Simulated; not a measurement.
# A thicker film of KZnF3 (001), KF faces from two thinner ones

In a field along its normal an insulating film takes a dipole p. Written as a length, p/(ε₀AE), it should grow by 1 − 1/ε for each ångström added.

How it was computed: unnamed code, plane waves with PAW datasets (the program's set soft_2), PBE; perovskite films relaxed at a bulk in-plane lattice constant near the measured one, then held in weak fields of both signs with a dipole correction (A is the cell's area, E the outer field).

| run | distance between the outer atoms (Å) | p/(ε₀AE) (Å) |
| --- | --- | --- |
| 2 units | 8.345 | 6.160 |
| 3 units | 12.541 | 8.593 |
| 5 units | 20.932 | ? |

Q: Estimate the withheld value from the rows shown.

Two rows fix a line: slope = (8.593 − 6.160) / (12.541 − 8.345) = 0.5798, intercept 1.3216. That slope means ε = 1/(1 − 0.5798) = 2.38. At 20.932 it gives 0.5798 × 20.932 + 1.3216 = 13.458 Å, beyond the rows fitted. Rounding of the rows alone allows about ±0.004 Å there; two rows can't show whether the line holds.

The run itself gives 13.462 Å: a miss of +0.004 Å, or 0.0 % of the value. The length is met to within 1 %, though ε is more sensitive than the length: the two thickest films give ε = 2.38.

**Limits.** This is the electronic response alone. A unit is one step of the cut along the normal (a plane, a pair of planes or a cell), and the layers relax along it, away from their bulk spacing where the functional's lattice constant differs from the one held.

Wall times in the study that this comes from, which may hold more runs than are used here, all on 4 threads of Arm Neoverse V1, shared host:

| run | level | formula | atoms | k-mesh | cutoff | runs | wall time |
| --- | --- | --- | --- | --- | --- | --- | --- |
| relaxation of atoms | PBE | K3Zn2F7 | 12 | 6×6×1 | 420 eV | 3 | 38 to 67 s each |
| SCF | PBE | K3Zn2F7 | 12 | 6×6×1 | 420 eV | 2 | 11 s each |
| relaxation of atoms | PBE | K4Zn3F10 | 17 | 6×6×1 | 420 eV | 1 | 2 min |
| SCF | PBE | K4Zn3F10 | 17 | 6×6×1 | 420 eV | 2 | 21 s each |
| relaxation of atoms and DOS | PBE | K6Zn5F16 | 27 | 6×6×1 | 420 eV | 1 | 5.4 min |
| SCF | PBE | K6Zn5F16 | 27 | 6×6×1 | 420 eV | 2 | 54 s each |
| relaxation of atoms | PBE | K6Zn5F16 | 27 | 6×6×1 | 420 eV | 2 | 3.1 to 3.4 min each |
| SCF and bands | PBE | KZnF3 | 5 | 8×8×8 | 420 eV | 1 | 2.1 s |
| align-bands (post-processing) | PBE | K6Zn5F16 | 27 | – | – | 2 | 0.08 to 0.1 s each |
| SCF | HSE06 | KZnF3 | 5 | 6×6×6 | 420 eV | 1 | 18 s |
